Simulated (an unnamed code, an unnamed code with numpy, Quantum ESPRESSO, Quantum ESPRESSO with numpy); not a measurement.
# CsCuCl2 (invented, started as alpha-NaFeO2): band edges in two programs

How far can the band-edge numbers of CsCuCl2 (invented, started as alpha-NaFeO2) be trusted? Compute them twice, with different programs.

Program: Quantum ESPRESSO 7.5 and the unnamed code. Level of theory: DFT PBE, scalar-relativistic, plane waves, GBRV ultrasoft pseudopotentials, in the first sound run; inputs show where later runs differ. Results are calculated unless marked as measured.

Most raw output is cut from this account.

## 1. Starting point

It takes space group R-3m (No. 166, trigonal). Conventional cell: a = 4.129 Å, b = 4.129 Å, c = 21.705 Å, α = 90.00°, β = 90.00°, γ = 120.00°. Nearest to Cs lie 6 Cl at 3.37 Å. Nearest to Cu lie 6 Cl at 2.69 Å. Nearest to Cl lie 3 Cu at 2.69 Å and 3 Cs at 3.37 Å. Farther neighbours and most contacts between anions are not listed.

Coordinates:

```cif
data_structure
_symmetry_space_group_name_H-M 'P 1'
_symmetry_Int_Tables_number 1
_cell_length_a 7.6176
_cell_length_b 7.6176
_cell_length_c 7.6176
_cell_angle_alpha 31.451
_cell_angle_beta 31.451
_cell_angle_gamma 31.451
_cell_volume 106.83
loop_
_atom_site_label
_atom_site_type_symbol
_atom_site_fract_x
_atom_site_fract_y
_atom_site_fract_z
_atom_site_occupancy
Cs1 Cs 0.00000 0.00000 0.00000 1
Cu2 Cu 0.50000 0.50000 0.50000 1
Cl3 Cl 0.22381 0.22381 0.22381 1
Cl4 Cl 0.77619 0.77619 0.77619 1
```

## 2. Ground state, Quantum ESPRESSO

The self-consistent density of the unstrained cell, on which its band runs build.

Input file scf.in:

```
 &control
    calculation='scf',
    prefix='x',
    outdir='./tmp',
    pseudo_dir='./pseudo',
    tprnfor=.true.,
    tstress=.true.,
 /
 &system
    ibrav=0,
    nat=4,
    ntyp=3,
    ecutwfc=45.0,
    ecutrho=270.0,
    occupations='fixed',
    nbnd=23,
 /
 &electrons
    conv_thr=1.0d-12,
    mixing_beta=0.7,
    electron_maxstep=100,
 /
ATOMIC_SPECIES
 Cs    132.9055  Cs.upf
 Cu     63.5460  Cu.upf
 Cl     35.4500  Cl.upf
CELL_PARAMETERS angstrom
     2.064596503    1.191995347    7.234960367
    -2.064596503    1.191995347    7.234960367
     0.000000000   -2.383990694    7.234960367
ATOMIC_POSITIONS crystal
 Cs     0.000000000   0.000000000   0.000000000
 Cu     0.500000000   0.500000000   0.500000000
 Cl     0.223806600   0.223806600   0.223806600
 Cl     0.776193400   0.776193400   0.776193400
K_POINTS automatic
 6 6 6 0 0 0
```

Run with:

```sh
OMP_NUM_THREADS=1 mpirun -n 4 pw.x -nk 4 -in scf.in > scf.out
```

This step gave:

| Item | Value |
| --- | --- |
| free energy | -7261.5004 eV |
| energy per atom | -1815.3751 eV |
| volume per atom | 26.71 Å³ |
| pressure | 0.016 GPa |
| gap on the ground-state mesh | 1.261 eV |

At this level the gap is 1.26 eV on the k-mesh of the self-consistent run, which can miss the band edges.

## 3. Bands over the whole zone, Quantum ESPRESSO

A mesh of 12×12×12 points at fixed density shows where the extrema lie and feeds the interpolation.

nscf.in, as its differences from scf.in of step 2:

```diff
@@ -1,3 +1,4 @@
  &control
-    calculation='scf',
+  verbosity = 'high'
+    calculation='nscf',
     prefix='x',
@@ -5,6 +6,5 @@
     pseudo_dir='./pseudo',
-    tprnfor=.true.,
-    tstress=.true.,
  /
  &system
+  nbnd = 31
     ibrav=0,
@@ -15,5 +15,6 @@
     occupations='fixed',
-    nbnd=23,
  /
  &electrons
+  diago_full_acc = .true.
+  diago_thr_init = 1.0d-9
     conv_thr=1.0d-12,
@@ -36,2 +37,2 @@
 K_POINTS automatic
- 6 6 6 0 0 0
+ 12 12 12 0 0 0
```

Run with:

```sh
OMP_NUM_THREADS=1 mpirun -n 4 pw.x -nk 4 -in nscf.in > nscf.out
```

Numbers from this step:

| Property | Result |
| --- | --- |
| gap on the band mesh | 1.262 eV |

## 4. Effective masses, Quantum ESPRESSO

Central differences along 13 directions give the curvature at each extremum. Two step lengths are used, which the caption names.

bands.in, as its differences from nscf.in of step 3:

```diff
@@ -2,3 +2,3 @@
   verbosity = 'high'
-    calculation='nscf',
+    calculation='bands',
     prefix='x',
@@ -36,3 +36,12 @@
  Cl     0.776193400   0.776193400   0.776193400
-K_POINTS automatic
- 12 12 12 0 0 0
+K_POINTS crystal
+ 159
+   0.000000000  0.000000000  0.000000000 1
+   0.002628726 -0.002628726  0.000000000 1
+   0.001517696  0.001517696 -0.003035391 1
+   0.009211838  0.009211838  0.009211838 1
+   0.002931963 -0.000785617 -0.002146346 1
+   0.000785617 -0.002931963  0.002146346 1
+   0.008372543  0.004654963  0.006513753 1
+  -0.004654963 -0.008372543 -0.006513753 1
+      [... 151 more points cut here ...]
```

Run with:

```sh
OMP_NUM_THREADS=1 mpirun -n 4 pw.x -nk 4 -in bands.in > bands.out
```

This step gave:

| Property | Result |
| --- | --- |
| gap | 1.262 eV |
| least direct gap at the extrema | 1.305 eV |

Principal masses from central differences at 0.008 and 0.03 1/Å; none where several bands meet, where no mass tensor could be fitted or where the gap at the point is too small for a parabola; 0.04 and 0.08 1/Å away from Γ, extrapolated to zero step, since the plane-wave count jumps with k. Band extrema:

```csv
band,point,k1,k2,k3,valleys in the zone,degeneracy,E - E_VBM (eV),direct gap there (eV),m1 (m_e),m2 (m_e),m3 (m_e),DOS mass of one valley (m_e),conductivity mass (m_e),non-parabolicity (1/eV)
conduction,Γ,0,0,0,1,1,1.262,1.305,0.336,0.336,0.408,0.358,0.357,-
valence,T,-0.5,-0.5,-0.5,1,2,0,2.302,-,-,-,-,-,-
valence,L,0,0,-0.5,3,1,-0.0604,2.488,1.5,4.27,16.3,4.71,3.12,-
```

Cartesian directions of the cell. Directional masses, by row:

```csv
band,point,branch from the edge,offset from the edge (eV),m along 100 (m_e),m along 010 (m_e),m along 001 (m_e),m along 110 (m_e),m along 101 (m_e),m along 011 (m_e),m along 111 (m_e)
conduction,Γ,1,0,0.336,0.336,0.41,0.337,0.368,0.368,0.356
valence,T,1,0,3.75,3.75,6.85,3.72,5.79,3.2,6.76
valence,T,2,0,1.13,1.13,6.85,1.12,1.81,2.44,1.38
valence,L,1,0,1.5,8.3,5.73,2.53,2.38,4.32,2.67
```

The refined gap is 1.262 eV, within a few meV of the value on the ground-state mesh. Spin–orbit coupling is left out, and with these heavy atoms it can move the edges and change the masses.

## 5. Transport from the interpolated bands, Quantum ESPRESSO

Boltzmann transport with one relaxation time: doping only moves the chemical potential, and τ drops out of the Seebeck and Hall coefficients.

This step: DFT PBE, scalar-relativistic, plane waves, GBRV ultrasoft pseudopotentials (Quantum ESPRESSO with numpy post-processing).

This step gave:

```yaml
hole_density_of_states_mass_at_300_k: 10.1 m_e, all valleys
electron_density_of_states_mass_at_300_k: 0.369 m_e, all valleys; rough where light
gap_used: 1.262 eV
```

Mean of the diagonal. The Seebeck coefficient by n-type doping:

```csv
n-type doping (cm^-3),300 K (μV/K),600 K (μV/K),900 K (μV/K)
1.0e17,-562,-652,-633
1.0e18,-365,-454,-505
3.0e18,-273,-360,-413
1.0e19,-178,-260,-311
3.0e19,-104,-174,-222
1.0e20,-51.3,-97,-135
3.0e20,-25.4,-50.7,-74.8
1.0e21,-11.9,-23.3,-34.9
```

Mean of the diagonal. Table of Seebeck coefficient by p-type doping:

```csv
p-type doping (cm^-3),300 K (μV/K),600 K (μV/K),900 K (μV/K)
1.0e17,983,1048,-639
1.0e18,784,865,76.8
3.0e18,690,770,617
1.0e19,586,666,669
3.0e19,492,572,591
1.0e20,389,468,489
3.0e20,299,374,394
1.0e21,207,271,289
```

The hot, lightly doped rows show conduction by both carriers. Its onset is set by the gap, which a semilocal level does not get right.

Settings: bands on 12×12×12 points, 1082 star functions (5 a point), sums on 88×88×88; no shift of the gap.

## 6. Deformation potentials, Quantum ESPRESSO

Levels of different cells share no zero. Differences between bands need none; single edges are taken against the potential at the nuclei and a deep semicore band.

This step gave:

```
modulus for uniform scaling (Voigt)     : 28 GPa
conduction volume potential             : -4.057 eV, from the deepest semicore band
valence volume potential                : -1.393 eV, from the deepest semicore band
bulk modulus                            : 27.1 GPa
volume deformation potential of the gap : -2.664 eV, dE_gap/dlnV
pressure coefficient of the gap         : 88.5 meV/GPa
```

Central differences at +-0.01; hydro per unit volume strain; mean over a degenerate set; potential at the nuclei: smooth potential under a Gaussian of 0.2 Å, mean over atoms; neither reference gives absolute potentials. Deformation, by row:

```csv
strain,band,point,kx (Å⁻¹),ky (Å⁻¹),kz (Å⁻¹),"dE/d(strain), from the electrostatic potential at the nuclei (eV)",the same from the deepest semicore band (eV),lowest branch less the mean (eV),highest branch less the mean (eV)
hydro,conduction,Γ,0,0,0,-3.673,-4.057,-,-
hydro,valence,T,0,0,-0.434,-1.009,-1.393,0,0
zz,conduction,Γ,0,0,0,-2.66,-5.67,-,-
zz,valence,T,0,0,-0.434,1.224,-1.786,0,0
```

One per cent more volume, by uniform scaling, moves the gap of 1.26 eV by -27 meV.

## 7. Bands over the whole zone, the unnamed code

This step: DFT PBE, scalar-relativistic, plane waves, PAW; PAW set soft_1 (unnamed code).

Input file input.yaml:

```yaml
crystal:
  lattice:
    - [2.0645965032, 1.1919953469, 7.234960367]
    - [-2.0645965032, 1.1919953469, 7.234960367]
    - [0.0, -2.3839906938, 7.234960367]
  atoms:
    - { symbol: Cs, position: [0.0, 0.0, 0.0] }
    - { symbol: Cu, position: [0.5, 0.5, 0.5] }
    - { symbol: Cl, position: [0.2237176863, 0.2237176863, 0.2237176863] }
    - { symbol: Cl, position: [0.7762823137, 0.7762823137, 0.7762823137] }
kpoints:
  mp_grid: { grid: [9, 9, 9] }
  band_path:
    path:
      - [[0.0, 0.0, 0.0], [0.5, 0.5, 0.5], [0.81523721, 0.18476279, 0.5]]
      - [[0.5, -0.18476279, 0.18476279], [0.5, 0.0, 0.0], [0.0, 0.0, 0.0], [0.3423814, -0.3423814, 0.0]]
      - [[0.6576186, 0.0, 0.3423814], [0.5, 0.0, 0.5], [0.0, 0.0, 0.0]]
    npoints: 8
hamiltonian:
  xc: pbe
  pseudopotentials: { kind: paw, paw: { folder: soft_1 } }
scf:
  occupations: { method: gaussian, width: 0.01 }
  n_extra_bands: 10
output:
  eigenvalues: true
  boltztrap: { nscf_kmesh: [12, 12, 12] }
checkpoint:
  read: start.run
  write: ck
  compress: false
  write_wavefunctions: false
  write_every: 100000
```

Run with:

```sh
dft run input.yaml --threads 4 --pin off --max-ram 9216MiB --backend cpu --events-out ev --progress --plain --runs-dir out
```

Wall time 9.6 s (4 threads); peak memory 0.57 GiB.

This step gave:

- free energy: -14458.8860 eV
- energy per atom: -3614.7215 eV
- volume per atom: 26.71 Å³/atom
- gap on the ground-state mesh: 1.254 eV
- direct gap on the ground-state mesh: 1.297 eV

Electronic bands along the path, in eV, zero at the Fermi level of the run; v1 is the highest filled band, c1 the lowest empty one:

```csv
point,v4,v3,v2,v1,c1,c2,c3,c4
Γ,-1.36,-1.29,-0.67,-0.67,0.63,2.28,3.34,4.12
halfway,-1.36,-1.29,-0.65,-0.65,1.01,2.11,3.11,4.16
T,-1.36,-1.29,-0.63,-0.63,1.67,1.76,2.77,4.21
halfway,-1.26,-1.24,-0.86,-0.72,2.15,2.82,3.06,4.03
H2,-1.20,-1.19,-0.85,-0.81,2.91,3.47,3.72,4.83
jump to H0,-1.20,-1.19,-0.85,-0.81,2.91,3.47,3.72,4.83
halfway,-1.22,-1.21,-0.84,-0.82,2.51,2.76,4.21,4.58
L,-1.28,-1.23,-0.82,-0.69,1.78,2.67,3.54,5.44
halfway,-1.25,-1.23,-0.85,-0.72,1.93,2.42,3.58,4.68
Γ,-1.36,-1.29,-0.67,-0.67,0.63,2.28,3.34,4.12
halfway,-1.24,-1.24,-0.84,-0.79,2.28,2.76,3.32,4.58
S0,-1.20,-1.19,-0.86,-0.81,2.90,3.54,3.67,4.92
jump to S2,-1.20,-1.19,-0.86,-0.81,2.90,3.54,3.67,4.92
halfway,-1.24,-1.21,-0.87,-0.75,2.28,2.71,4.33,4.74
F,-1.28,-1.23,-0.89,-0.74,1.77,2.36,4.25,4.85
halfway,-1.25,-1.23,-0.80,-0.70,2.06,2.61,3.26,4.36
Γ,-1.36,-1.29,-0.67,-0.67,0.63,2.28,3.34,4.12
```

On this path the gap is indirect, 1.25 eV, with the valence top at T and the conduction bottom at Γ. The least direct gap is 1.30 eV.

## 8. Effective masses, the unnamed code

input.yaml, the sections that differ from step 7:

```yaml
kpoints:
  mp_grid: { grid: [9, 9, 9] }
output:
  eigenvalues: true
  eigenstates:
    kpoints:
      - [0.0, 0.0, 0.0]
      - [0.002628726, -0.002628726, 0.0]
      - [0.001517696, 0.001517696, -0.003035391]
      - [0.009211838, 0.009211838, 0.009211838]
      - [0.002931963, -0.000785617, -0.002146346]
      - [0.000785617, -0.002931963, 0.002146346]
      - [0.008372543, 0.004654963, 0.006513753]
      - [-0.004654963, -0.008372543, -0.006513753]
      [... 151 more points cut here ...]
# crystal, hamiltonian, scf, checkpoint: as in step 7
```

It took 7.6 s on 4 threads; peak memory 0.54 GiB.

This step gave:

| Property | Result |
| --- | --- |
| gap | 1.253 eV |
| least direct gap at the extrema | 1.297 eV |

Principal masses from central differences at 0.008 and 0.03 1/Å; none where several bands meet, where no mass tensor could be fitted or where the gap at the point is too small for a parabola. Band extrema:

```csv
band,point,k1,k2,k3,valleys in the zone,degeneracy,E - E_VBM (eV),direct gap there (eV),m1 (m_e),m2 (m_e),m3 (m_e),DOS mass of one valley (m_e),conductivity mass (m_e),non-parabolicity (1/eV)
conduction,Γ,0,0,0,1,1,1.253,1.297,0.335,0.335,0.41,0.358,0.357,-
valence,T,-0.5,-0.5,-0.5,1,2,0,2.297,-,-,-,-,-,-
valence,L,0,0,-0.5,3,1,-0.066,2.477,1.52,4.49,19.9,5.14,3.23,-
```

Cartesian directions of the cell. Directional masses, by row:

```csv
band,point,branch from the edge,offset from the edge (eV),m along 100 (m_e),m along 010 (m_e),m along 001 (m_e),m along 110 (m_e),m along 101 (m_e),m along 011 (m_e),m along 111 (m_e)
conduction,Γ,1,0,0.335,0.335,0.41,0.335,0.368,0.368,0.357
valence,T,1,0,3.68,3.68,6.73,3.69,5.67,3.17,6.67
valence,T,2,0,1.13,1.13,6.73,1.13,1.82,2.44,1.39
valence,L,1,0,1.53,9.42,6.01,2.6,2.43,4.58,2.76
```

The refined gap is 1.253 eV, within a few meV of the value on the ground-state mesh. Spin–orbit coupling is left out, and with these heavy atoms it can move the edges and change the masses.

## 9. Transport from the interpolated bands, the unnamed code

This step: DFT PBE, scalar-relativistic, plane waves, PAW; PAW set soft_1 (unnamed code with numpy post-processing).

Numbers from this step:

```
hole density-of-states mass at 300 K     : 9.74 m_e, all valleys
electron density-of-states mass at 300 K : 0.367 m_e, all valleys; rough where light
gap used                                 : 1.253 eV
```

Mean of the diagonal. Table of Seebeck coefficient by n-type doping:

```csv
n-type doping (cm^-3),300 K (μV/K),600 K (μV/K),900 K (μV/K)
1.0e17,-562,-652,-630
1.0e18,-364,-454,-505
3.0e18,-272,-360,-413
1.0e19,-178,-260,-311
3.0e19,-105,-174,-222
1.0e20,-51,-96.9,-134
3.0e20,-25.3,-50.7,-74.8
1.0e21,-11.9,-23.4,-35.2
```

Mean of the diagonal. The Seebeck coefficient by p-type doping:

```csv
p-type doping (cm^-3),300 K (μV/K),600 K (μV/K),900 K (μV/K)
1.0e17,977,1044,-635
1.0e18,778,862,56.4
3.0e18,684,768,607
1.0e19,580,664,667
3.0e19,486,570,589
1.0e20,384,466,488
3.0e20,293,372,393
1.0e21,202,269,288
```

The hot, lightly doped rows show conduction by both carriers. Its onset is set by the gap, which a semilocal level does not get right.

Settings: bands on 12×12×12 points, 1082 star functions (5 a point), sums on 88×88×88; no shift of the gap.

The thermal density-of-states mass of electrons, 0.37 mₑ, agrees with 0.36 mₑ from the curvature and the valley count.

## 10. Zone-centre phonons and dielectric response, the unnamed code

Polar scattering is set by the two dielectric constants and the longitudinal optical modes, which linear response at the zone centre gives.

This step: DFT PBE, scalar-relativistic, plane waves, PAW; PAW set soft_1 (unnamed code).

input.yaml, the sections that differ from step 8:

```yaml
scf:
  occupations: { method: fixed }
output:
  eigenvalues: true
phonons:
  method: dfpt
  dielectric: true
  rigid_motions: translations
# crystal, kpoints, hamiltonian: as in step 8
# checkpoint: removed
```

Run time: 6.1 min. Hardware: 4 threads; peak memory 2.8 GiB.

Numbers from this step:

* VBM k: 0.4444, 0.4444, 0.4444
* CBM k: 0, 0, 0
* ε static absent: unstable_at_gamma
* point group: -3m

ε∞:

```
3.86 0.00 0.00
0.00 3.86 0.00
0.00 0.00 3.63
```

Born charge (rows field, columns displacement) (e), principal values of the symmetric part by kind of site:

```csv
atom,atoms with these values,low,middle,high,mean
Cs1,1,1.15,1.15,1.93,1.41
Cu2,1,0.74,1.55,1.55,1.28
Cl3,2,-1.35,-1.35,-1.34,-1.35
```

In full for Cu2:

```
1.55 0.00 0.00
0.00 1.55 0.00
0.00 0.00 0.74
```

Transverse modes. Infrared lines, with heights relative to the strongest:

```csv
position (cm⁻¹),label,"IR intensity ((D/A)^2/amu), degenerate modes summed, relative"
-76,Eu,100
36,A2u,24
67,Eg,0.0
76,Eu,60
107,A2u,49
198,A1g,0.0
```

The principal values of the ε∞ are 3.63, 3.86 and 3.86. Mean Born charge (rows field, columns displacement): Cs1 1.41, Cu2 1.28, Cl3 -1.35 e.

## 11. Summary of results

- gap: 1.26 (Quantum ESPRESSO), 1.25 (unnamed code) eV
- electron conductivity mass: 0.357 (Quantum ESPRESSO), 0.357 (unnamed code) mₑ
- Seebeck, n-type 1e19 cm⁻³, 300 K: -178 (Quantum ESPRESSO), -178 (unnamed code) µV/K
- Seebeck, p-type 1e19 cm⁻³, 300 K: 586 (Quantum ESPRESSO), 580 (unnamed code) µV/K

In words: The gaps differ by 9 meV. Among the quantities of the table that exceed 0.2 in their units, and the masses, the largest relative difference is in the Seebeck, p-type 1e19 cm⁻³, 300 K (1.0 %), and the median over these 4 is 0.4 %. The programs use different potentials, which explains part of the differences. The runs shown took, of CPU time, 25 min in the unnamed code, on shared hosts. The structure was relaxed in Quantum ESPRESSO beforehand. The strained runs behind the potentials are not shown. Semilocal functionals usually give gaps that are too small, and light masses that are too light along with them. Spin–orbit coupling is left out, which can shift and split bands of the heavier elements. The structure was built on a prototype and is not known to exist; its stability against other structures was not tested. The strained cells run in the unnamed code gave a negative elastic constant or turned metallic, so no strain derivatives are taken from them. A zone-centre mode is imaginary: this structure is unstable and would distort. An elastic constant combination is negative: this structure is mechanically unstable. Below cubic symmetry pressure strains the axes unequally, so the pressure coefficient is built from the potentials along the axes and differs from −a/B.

[Launcher and loader lines and one remark on files are left out of these logs.]

[Logs are printed without paths, hosts, clocks, repeated set-up lines and the standing remarks that a program may print on its own settings, such as how far it seeks lower states.]

[Hosts, paths, dates, database ids (printed as entryN), source tags and the programs' standing remarks are cut or masked in the printed files.]
